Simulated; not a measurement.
## A low-energy model for TiI2 (1T sheet): bands, U and J

Wanted: the parameters of a Hubbard-Kanamori model for TiI2 (1T sheet).

Main program and level: unnamed code; non-magnetic PBE, then constrained RPA, plane waves, PAW.

### 1. Starting point

The cell holds 3 atoms: 1 Ti and 2 I. Its edges and angles: a = 3.842 Å, b = 3.842 Å, c = 30.583 Å, α = 90.0°, β = 90.0°, γ = 120.0°. Vacuum lies along c.

The structure was relaxed with PBE. The structure was generated from a model, not taken from a measurement. The runs that relaxed it are not among those shown. The program's search for lower electronic states was switched off, so nothing shows that the state found is the lowest. Spin-orbit coupling is left out unless a step names it. The default PAW set here is soft_2. Its files were made with PBE. The Coulomb interaction is cut off across the vacuum.

### 2. PBE bands and orbital weights

This step: DFT, PBE, plane waves, PAW.

The input, input.yaml:

```yaml
crystal:
  lattice:
    - [0.0, 2.71687646, 2.71687646]
    - [2.71687646, -2.71687646, 0.0]
    - [17.65698339, 17.65698339, -17.65698339]
  atoms:
    - { symbol: Ti, position: [0.0, 0.0, 0.3170311585] }
    - { symbol: I, position: [0.3333333333, 0.6666666667, 0.3747372312] }
    - { symbol: I, position: [0.6666666667, 0.3333333333, 0.2593250857] }
  periodic: [true, true, false]
kpoints:
  mp_grid: { grid: [6, 6, 1] }
  band_path:
    path:
      - [0.0, 0.0, 0.0]
      - [0.5, 0.0, 0.0]
      - [0.33333333, 0.33333333, 0.0]
      - [0.0, 0.0, 0.0]
    npoints: 10
hamiltonian:
  xc: pbe
scf:
  occupations: { method: gaussian, width: 0.08 }
  n_extra_bands: 19
  max_iter: 150
  lower_state_search: "off"
output:
  eigenvalues: true
  forces: true
  stress: true
  fatbands: true
  write_density: true
  write_potential: true
  elf: true
  volumetric_format: npy
```

Launch:

```
> dft run input.yaml --threads 4 --pin off --max-ram 14745MiB --backend cpu --events-out ev --progress --plain --runs-dir out
```

Numbers of over 12 decimals in the logs are rounded to 6 here.

The log of the run:

```text
scf.n_extra_bands = 19 over 23 filled bands (N_el = 46.0): the run solves 42 bands
Engine: dft, aarch64-unknown-linux-gnu
Pseudopotentials: kind: paw
Pseudopotential: Ti, paw, valence charge 12, recommended cutoff 420 eV (normal), Ti.paw
Pseudopotential: I, paw, valence charge 17, recommended cutoff 420 eV (normal), I.paw
Functional definition: PBE
  parameter kappa = 0.804
  parameter beta = 0.066725
  exchange = pbe_x(kappa = kappa, mu = beta*pi^2/3)
  correlation = pbe_c(beta = beta)
Crystal: 3 atoms, lattice volume = 391.001 Å³
Basis set: ecut = 420 eV, 7579 PW (Γ), exchange–correlation on 54×54×432 points (8 copies of the dense FFT grid, shifted against one another)
Bands: 42, of which v1, the nominal top of the filled ones, is band 23 counted from 1 (22 counted from 0)
Symmetry: 12 space group operations
Space group: P-3m1 (ITA 164), of the structure as read, at distance tolerance 7.3e-5 Å
k-points: 7 of 36
Non-local potential: Ti, projectors of the file, l = 0: 3, l = 1: 2, l = 2: 3, l = 3: 1
Non-local potential: I, projectors of the file, l = 0: 2, l = 1: 2, l = 2: 2, l = 3: 2
PAW form: soft (Blöchl's): semilocal exchange-correlation on the pseudo side does not see the compensation charge
PAW one-centre angular grid: Ti, 590 points (default); XC on 64 Gauss nodes
PAW one-centre angular grid: I, 590 points (default); XC on 64 Gauss nodes
Initial density: superposition of atomic densities (neutral atoms: chi_scale 0, normalization atom), corrected by the library's trained network
Initial wavefunctions: pseudopotential atomic-orbital guess
Functional: x = pbe(κ = 0.804, μ = 0.219515), c = pbe(β = 0.066725)
SCF iter   1: F=—  HF=-17527.313993 eV  |F-HF|=—  |Δ(HF+E_count)|=         —  Δρ=1.78e-3  dr2=5.25e-2  ethr=1.77e-3  ⟨swp⟩=11.7  Hψ=2057  notcnv=0  defer=49
preconditioner: auto → LDOS  [insulator: Δε(μ)=0.124 eV  Ē_g=11.358 eV  σ=0.080 eV  W_gap=0.73  n_scr=36 (ndim 8)  ℏωp=8.0 eV  f_vac=0.753  D(μ)=2.95/eV (n_scr^D=10)  ε∞_Penn≈1.5  β→1.0]
SCF iter   2: F=—  HF=-17527.308567 eV  |F-HF|=—  |Δ(HF+E_count)|=   5.43e-3  Δρ=1.34e-3  dr2=8.62e-3  ethr=1.14e-4  ⟨swp⟩=3.4  Hψ=593  notcnv=0  defer=90
SCF iter   3: F=—  HF=-17527.306987 eV  |F-HF|=—  |Δ(HF+E_count)|=   1.58e-3  Δρ=5.66e-4  dr2=2.47e-3  ethr=1.87e-5  ⟨swp⟩=3.0  Hψ=438  notcnv=0  defer=90
SCF iter   4: F=—  HF=-17527.306527 eV  |F-HF|=—  |Δ(HF+E_count)|=   4.61e-4  Δρ=1.67e-4  dr2=1.47e-4  ethr=5.37e-6  ⟨swp⟩=3.7  Hψ=422  notcnv=0  defer=90
SCF iter   5: F=—  HF=-17527.306504 eV  |F-HF|=—  |Δ(HF+E_count)|=   2.25e-5  Δρ=4.55e-5  dr2=1.33e-5  ethr=3.19e-7  ⟨swp⟩=2.6  Hψ=290  notcnv=0  defer=90
SCF iter   6: F=—  HF=-17527.306574 eV  |F-HF|=—  |Δ(HF+E_count)|=   6.98e-5  Δρ=1.57e-5  dr2=1.53e-6  ethr=2.89e-8  ⟨swp⟩=3.0  Hψ=509  notcnv=0  defer=89
SCF iter   7: F=—  HF=-17527.306575 eV  |F-HF|=—  |Δ(HF+E_count)|=   4.45e-7  Δρ=4.78e-6  dr2=1.12e-7  ethr=3.32e-9  ⟨swp⟩=2.3  Hψ=238  notcnv=0  defer=89
SCF iter   8: F=-17527.306575 eV  HF=-17527.306575 eV  |F-HF|=4.35e-8  |Δ(HF+E_count)|=   7.84e-8  Δρ=9.74e-7  dr2=3.68e-9  ethr=2.17e-10  ⟨swp⟩=31.1  Hψ=3357  notcnv=0
SCF 1 converged in 8 iterations: F = -17527.306575 eV  dr2 = 3.68e-9
  greatest PAW one-centre occupation: 0.999 electrons in one spin orbital (limit 2), on the I atom at site 2 (counted from 0), in its partial waves of l = 2
NSCF: frozen V_eff on 31 k-points
WARN: The input density's exchange-correlation potential varies sharply where the density is thin. Do not read a vacuum level from v_tot or v_xc, or from such a field of the output density. On a cell that repeats whose density bears no net charge and no dipole along the vacuum's axis use v_es (v_loc + v_h of the components); under efield.dipole_correction with no amplitude use v_es + v_field, which holds any external [...]
SCF converged after 8 iterations
Free energy (F): -17527.306575 eV
Harris-Foulkes:  -17527.306575 eV  (|F-HF|=4.35e-8)
Internal energy: -17527.295518 eV  (E = F + TS)
E sigma→0 (E₀):  -17527.301046 eV
Entropy (-TS):   -0.011057 eV (-3.686 meV/atom)
Fermi energy:    -3.573373 eV
--- Per-component energies (eV) ---
  E_band       = -1520.596549
  E_kinetic    = 650.026591
  E_local      = -91479.327314  (includes V_loc(G=0)·N_el)
  E_nonlocal   = -170.340999
  E_hartree    = 45431.855190
  E_xc         = -353.000835
  E_vxc        = -378.466225  (∫ρ·V_xc dr)
  E_paw        = -10681.684390  (= ΣΔE_a)
  E_vpaw       = -1006.202852  (= ΣTr[D̂ρ^β])
  E_aug_tail   = 0.000105  (compensation charges beyond the density's cutoff)
  E_ewald      = 39075.176135
  E_smearing   = -0.011057  (= −TS)
  E_closure    = 0.000000  (closes the sum)
  Σ components = -17527.306575   (vs F -17527.306575, Δ=0.00e0)
--- Forces (eV/Å), atoms counted from 1 ---
  atom   1  Ti     0.00000000     0.00000000    -0.00000000
  atom   2  I      0.00226641     0.00226641    -0.00226641
  atom   3  I     -0.00226641    -0.00226641     0.00226641
  max |Σ_I F_I| component: 3.04e-18 eV/Å
--- 2D stress c σ (N/m, compression-positive) ---
        0.033852      -0.016926       0.016926
       -0.016926       0.033852       0.016926
        0.016926       0.016926       0.033852
  P = ½ c Tr σ = 0.0508 N/m
--- Band table (eV; the first three rows and the last of 7) ---
  k-point 0: bands = [... 19 lower, -6.8258, -5.6016, -5.6016, -3.7161, -3.6289, -3.6289, -2.0797, -2.0797, ... 15 higher]
  k-point 1: bands = [... 19 lower, -6.9363, -6.8937, -6.0611, -3.8437, -3.3122, -3.2922, -2.4743, -2.1406, ... 15 higher]
  k-point 2: bands = [... 19 lower, -7.3133, -7.0879, -6.6404, -4.2360, -2.9673, -2.8765, -2.0676, -2.0383, ... 15 higher]
  k-point 6: bands = [... 19 lower, -8.3080, -7.6707, -7.6707, -3.1162, -3.1162, -3.0560, -2.0900, -2.0900, ... 15 higher]
  ° read free of the cell's end (the report's vacuum.weakly_bound_levels)
```

Elapsed: 11 s, on 4 threads of Arm Neoverse V2, shared host; peak memory 0.8 GiB; 42 s of CPU time.

Reading the cycles: dr2 is the Hartree energy of the density residual (eV), the measure of convergence; HF is the Harris–Foulkes estimate of the energy, which meets the free energy F at convergence.

Electronic bands along the path, in eV, zero at the Fermi level:

| point | band 20 | band 21 | band 22 | band 23 | band 24 | band 25 | band 26 | band 27 |
| --- | --- | --- | --- | --- | --- | --- | --- | --- |
| Γ | -3.25 | -2.03 | -2.03 | -0.14 | -0.06 | -0.06 | 1.49 | 1.49 |
| halfway | -3.54 | -3.41 | -2.82 | -0.47 | 0.47 | 0.48 | 1.19 | 1.46 |
| M | -4.13 | -3.65 | -3.26 | -0.83 | 0.73 | 0.97 | 1.62 | 1.92 |
| halfway | -4.14 | -4.12 | -4.04 | -0.26 | 0.68 | 0.84 | 1.30 | 1.84 |
| K | -4.73 | -4.10 | -4.10 | 0.46 | 0.46 | 0.52 | 1.48 | 1.48 |
| halfway | -3.69 | -3.64 | -3.29 | -0.06 | 0.05 | 0.75 | 1.11 | 1.51 |
| Γ | -3.25 | -2.03 | -2.03 | -0.14 | -0.06 | -0.06 | 1.49 | 1.49 |

Of the projections kept (Ti 3d, I 5p), the largest for each band there; the rest of the weight can lie on other orbitals:

| point | band 20 | band 21 | band 22 | band 23 | band 24 | band 25 | band 26 | band 27 |
| --- | --- | --- | --- | --- | --- | --- | --- | --- |
| Γ | I 5p 0.67 | I 5p 0.99 | I 5p 0.99 | Ti 3d 0.86 | Ti 3d 0.97 | Ti 3d 0.97 | Ti 3d 0.66 | Ti 3d 0.66 |
| M | I 5p 0.97 | I 5p 0.74 | I 5p 0.98 | Ti 3d 0.88 | Ti 3d 1.00 | Ti 3d 0.94 | Ti 3d 0.73 | Ti 3d 0.62 |
| K | I 5p 0.98 | I 5p 0.83 | I 5p 0.83 | Ti 3d 0.88 | Ti 3d 0.88 | Ti 3d 0.92 | Ti 3d 0.74 | Ti 3d 0.74 |
| Γ | I 5p 0.67 | I 5p 0.99 | I 5p 0.99 | Ti 3d 0.86 | Ti 3d 0.97 | Ti 3d 0.97 | Ti 3d 0.66 | Ti 3d 0.66 |

ELF in the ca plane at fractional y = 0.333, with atoms of I within 0.2 Å of it. It is the smooth field of the valence electrons, not physical close to the nuclei.

Ten even steps from '0' (0.00) to '9' (0.81), each cell a mean:
```
00000000000001368988887411246665421000000000
00000000000013689976578631122221000000000000
00000000000014799853257741100000000000000000
00000000000014799853257741100000000000000000
00000000000013689875568731112211000000000000
00000000000001479988788421245554310000000000
00000000000000125678874111368887642000000000
00000000000000000122321111379888863100000000
00000000000000000012221111379889863100000000
00000000000000024567763111378888752100000000
```
Columns run along c (16.0 Å, from fractional 0.03 to 0.55 of the cell), rows up along a (3.8 Å). Atoms in or near the plane, at fractional coordinates: I at (0.26, 0.67).

Electrostatic potential energy in the ca plane at fractional y = 0.333, with atoms of I within 0.2 Å of it. With pseudopotentials it is smooth inside the atoms' cores, unlike the true potential.

Ten even steps from '0' (-20 eV) to '9' (0 eV), each cell a mean:
```
99999999999999998631136778888888999999999999
99999999999999997201103788999999999999999999
99999999999999996039911689999999999999999999
99999999999999996049921689999999999999999999
99999999999999997102202789999999999999999999
99999999999999998620026788888888999999999999
99999999999999999876677766776668999999999999
99999999999999999999887655664347899999999999
99999999999999999999987655664347899999999999
99999999999999999887777666776667999999999999
```
Columns run along c (16.0 Å, from fractional 0.03 to 0.55 of the cell; values clipped at the 3rd and 97th percentile), rows up along a (3.8 Å). Atoms in or near the plane, at fractional coordinates: I at (0.26, 0.67).

### 3. Constrained RPA: Ti t2g, bands v1 to c2, 6×6×1 mesh, medium accuracy

Constrained RPA screens the interaction with every transition except those inside the target bands, which a later many-body model would treat itself.

This step: constrained RPA on PBE, plane waves, PAW.

input.yaml, the sections that differ from step 2:

```yaml
kpoints:
  mp_grid: { grid: [6, 6, 1] }
output:
  crpa:
    kmesh: [6, 6, 1]
    target_bands: [v1, c2]
    projections: [{ species: Ti, l: d, shell: 3, orbitals: [dxz, dyz, dxy] }]
  local_orbitals:
    kmesh: [12, 12, 1]
    orbitals: [{ species: Ti, l: d, shell: 3, orbitals: [dxz, dyz, dxy] }]
    window: { bands: [v1, c2] }
    seedname: lo
# crystal, hamiltonian, scf: as in step 2
```

The log of the run:

```text
[...]
Crystal: 3 atoms, lattice volume = 391.001 Å³
Basis set: ecut = 420 eV, 7579 PW (Γ)
Bands: 42, of which v1, the nominal top of the filled ones, is band 23 counted from 1 (22 counted from 0)
Symmetry: 12 space group operations
[...]
k-points: 7 of 36
[...]
SCF iter   1: F=—  HF=-17527.314074 eV  |F-HF|=—  |Δ(HF+E_count)|=         —  Δρ=1.78e-3  dr2=5.25e-2  ethr=1.77e-3  ⟨swp⟩=11.7  Hψ=2057  notcnv=0  defer=49
[...]
SCF iter   8: F=-17527.306567 eV  HF=-17527.306567 eV  |F-HF|=2.18e-8  |Δ(HF+E_count)|=   6.13e-8  Δρ=9.75e-7  dr2=3.80e-9  ethr=2.17e-10  ⟨swp⟩=20.9  Hψ=2284  notcnv=0
SCF 1 converged in 8 iterations: F = -17527.306567 eV  dr2 = 3.80e-9
[...]
NSCF: frozen V_eff on 22 k-points
[...]
cRPA screening: q 1/36
cRPA screening: q 2/36
cRPA screening: q 8/36 (q-point 3)
cRPA screening: q 14/36 (q-point 4)
cRPA screening: q 17/36 (q-point 8)
cRPA screening: q 23/36 (q-point 9)
cRPA screening: q 35/36 (q-point 15)
SCF converged after 8 iterations
Free energy (F): -17527.306567 eV
[...]
Internal energy: -17527.295510 eV  (E = F + TS)
E sigma→0 (E₀):  -17527.301038 eV
Entropy (-TS):   -0.011057 eV (-3.686 meV/atom)
Fermi energy:    -3.573308 eV
[...]
--- Band table (eV; the first three rows and the last of 7) ---
  k-point 0: bands = [... 19 lower, -6.8257, -5.6016, -5.6016, -3.7160, -3.6289, -3.6289, -2.0796, -2.0796, ... 15 higher]
  k-point 1: bands = [... 19 lower, -6.9363, -6.8937, -6.0610, -3.8437, -3.3122, -3.2921, -2.4743, -2.1406, ... 15 higher]
  k-point 2: bands = [... 19 lower, -7.3133, -7.0878, -6.6403, -4.2359, -2.9672, -2.8764, -2.0675, -2.0382, ... 15 higher]
  k-point 6: bands = [... 19 lower, -8.3080, -7.6706, -7.6706, -3.1161, -3.1161, -3.0559, -2.0899, -2.0899, ... 15 higher]
  the weakly bound empty levels are not read free of the cell's end (no_gap_told)
--- cRPA (band scheme, projected local orbitals): target bands 23..25 (1-based), 3 Wannier function(s), 6×6×1 mesh, 50 bands' worth read of 55 solved, ecut_chi 136.0 eV, v(q+G=0) probe_charge, pair densities all_electron ---
  χ-basis size per q: N_G = 1386..1439
  window electrons = 2.0000, filled by tetrahedron_uncorrected; constrained ε̄⁻¹(q = 0, 0) head = 0.646015; min gauge Gram eig = 0.7943
  Kanamori averages over each shell's own Wannier functions (sites counted from 0, functions from 1):
    Site 0, 3D, 3 of 5 d orbitals (Wannier functions 1, 2, 3; wannier90's mr 2, 3, 5):
      screened: U = 3.5695 eV, U' = 2.8676 eV, J = 0.3339 eV
      screened, to within: U = 1.4e-2 eV, U' = 1.4e-2 eV, J = 6.9e-4 eV
      bare: V = 13.3070 eV, V' = 12.3666 eV, J = 0.4544 eV
  Hermiticity witness max|P − P†| over intra, direct and exchange elements: 3.55e-15 eV (screened), 2.52e-17 eV (bare)
  Reality witness max|Im| over intra, direct and exchange elements: 5.10e-17 eV (screened), 6.45e-17 eV (bare)
```

Elapsed: 4.4 min, on 4 threads; peak memory 2.1 GiB.

This step gave:

```
U                                                 : 3.569 eV
U prime (inter-orbital)                           : 2.868 eV
J                                                 : 0.3339 eV
bare V                                            : 13.31 eV
bare J                                            : 0.4544 eV
stated bound on U                                 : 0.01306 eV
U over bare V                                     : 0.2682
electrons in the window                           : 2.000
head of the constrained inverse dielectric matrix : 0.6460
least eigenvalue of the projection's overlap      : 0.7943
target functions                                  : 3
bands in the sums                                 : 50
r.m.s. miss of the model bands                    : 7.82e-4 eV
width of the target bands                         : 1.804 eV
weight of the projected orbitals in the window    : 0.9027
```

On the Ti t2g shell, screening brings the on-site interaction from 13.3 eV down to U = 3.57 eV.

Kanamori averages over each shell's functions. Crpa shells, by row:

| site | element | shell | orbitals | U (eV) | U' (eV) | J (eV) | bare V (eV) | bare V' (eV) | bare J (eV) | bound on U (eV) |
| --- | --- | --- | --- | --- | --- | --- | --- | --- | --- | --- |
| 1 | Ti | 3D | 3 | 3.569 | 2.868 | 0.3339 | 13.31 | 12.37 | 0.4544 | 0.01306 |

Density-density elements U_iijj, eV. U matrix, by row:

| orbital | Ti1 dxz | Ti1 dyz | Ti1 dxy |
| --- | --- | --- | --- |
| Ti1 dxz | 3.569 | 2.868 | 2.868 |
| Ti1 dyz | 2.868 | 3.569 | 2.868 |
| Ti1 dxy | 2.868 | 2.868 | 3.569 |

Exchange elements U_ijji, eV. J matrix, by row:

| orbital | Ti1 dxz | Ti1 dyz | Ti1 dxy |
| --- | --- | --- | --- |
| Ti1 dxz | - | 0.334 | 0.334 |
| Ti1 dyz | 0.334 | - | 0.334 |
| Ti1 dxy | 0.334 | 0.334 | - |

Projected local orbitals of the target window. Electronic bands along the path, in eV, zero at the Fermi level; # counts the bands kept:

| point | #1 | #2 | #3 |
| --- | --- | --- | --- |
| Γ | -0.14 | -0.06 | -0.06 |
| halfway | -0.47 | 0.47 | 0.48 |
| M | -0.83 | 0.73 | 0.97 |
| halfway | -0.26 | 0.68 | 0.84 |
| K | 0.46 | 0.46 | 0.52 |
| halfway | -0.06 | 0.05 | 0.75 |
| Γ | -0.14 | -0.06 | -0.06 |

The same for Kohn-Sham, solved directly:

| point | #1 | #2 | #3 |
| --- | --- | --- | --- |
| Γ | -0.14 | -0.06 | -0.06 |
| M | -0.83 | 0.73 | 0.97 |
| K | 0.46 | 0.46 | 0.52 |
| Γ | -0.14 | -0.06 | -0.06 |

The first set of electronic bands as a text plot (rows in eV):

```
    0.9 |                 ********
    0.9 |               **        **         *******
    0.8 |                           *               **
    0.7 |             ************** *     **
    0.6 |           ****            ****
    0.6 |           **                ***             ***
    0.5 |         **                    ***
    0.4 |                                                **
    0.3 |       **                      *  **
    0.3 |     **                             **
    0.2 |     **                      **       ***         **
    0.1 |   **                                 *****
    0.0 |                            *            **************
    0.0 |***                                        **       ****
   -0.1 |***                        *                 ***********
   -0.2 |   **
   -0.3 |     **                   *
   -0.3 |       **
   -0.4 |                         *
   -0.5 |         **
   -0.6 |           **          **
   -0.6 |
   -0.7 |             **       *
   -0.8 |               *******
         Γ                   M           K                      Γ
```

Onsite levels, by row:

| orbital | level less Fermi level (eV) |
| --- | --- |
| Ti1 dxz | 0.2707 |
| Ti1 dyz | 0.2707 |
| Ti1 dxy | 0.2707 |

Largest distinct elements between sites. Hoppings, by row:

| from | to | cell | distance (Å) | t (eV) |
| --- | --- | --- | --- | --- |
| Ti1 dxz | Ti1 dxz | 1 1 0 | 3.842 | -0.3153 |
| Ti1 dxy | Ti1 dxy | 1 1 0 | 3.842 | 0.083 |
| Ti1 dxy | Ti1 dxy | 0 2 0 | 7.684 | -0.0317 |
| Ti1 dxz | Ti1 dxy | 0 1 0 | 3.842 | 0.0169 |
| Ti1 dxz | Ti1 dxz | 3 3 0 | 11.53 | -0.0121 |
| Ti1 dxz | Ti1 dxz | 1 2 0 | 6.655 | 0.0111 |
| Ti1 dyz | Ti1 dxy | 1 -1 0 | 6.655 | 0.0099 |
| Ti1 dyz | Ti1 dxz | 0 -1 0 | 3.842 | 0.009 |
| Ti1 dyz | Ti1 dxz | -2 1 0 | 10.17 | 0.0077 |
| Ti1 dxy | Ti1 dxy | 0 4 0 | 15.37 | -0.0054 |
| Ti1 dxy | Ti1 dyz | 2 2 0 | 7.684 | 0.0051 |
| Ti1 dxz | Ti1 dxz | 1 -1 0 | 6.655 | 0.0045 |

[end of part 1 of 2]

[Paths, hosts, dates, memory and timing lines, banners, echoed tables and standing remarks are left out of the program output.]

[Logs are printed without paths, hosts, clocks, repeated set-up lines and the standing remarks that a program may print on its own settings, such as how far it seeks lower states.]

[Runs of the session that timed out or met a known fault of the program may be left out.]

[Hosts, paths, dates, database ids (printed as entryN), source tags and the programs' standing remarks are cut or masked in the printed files.]
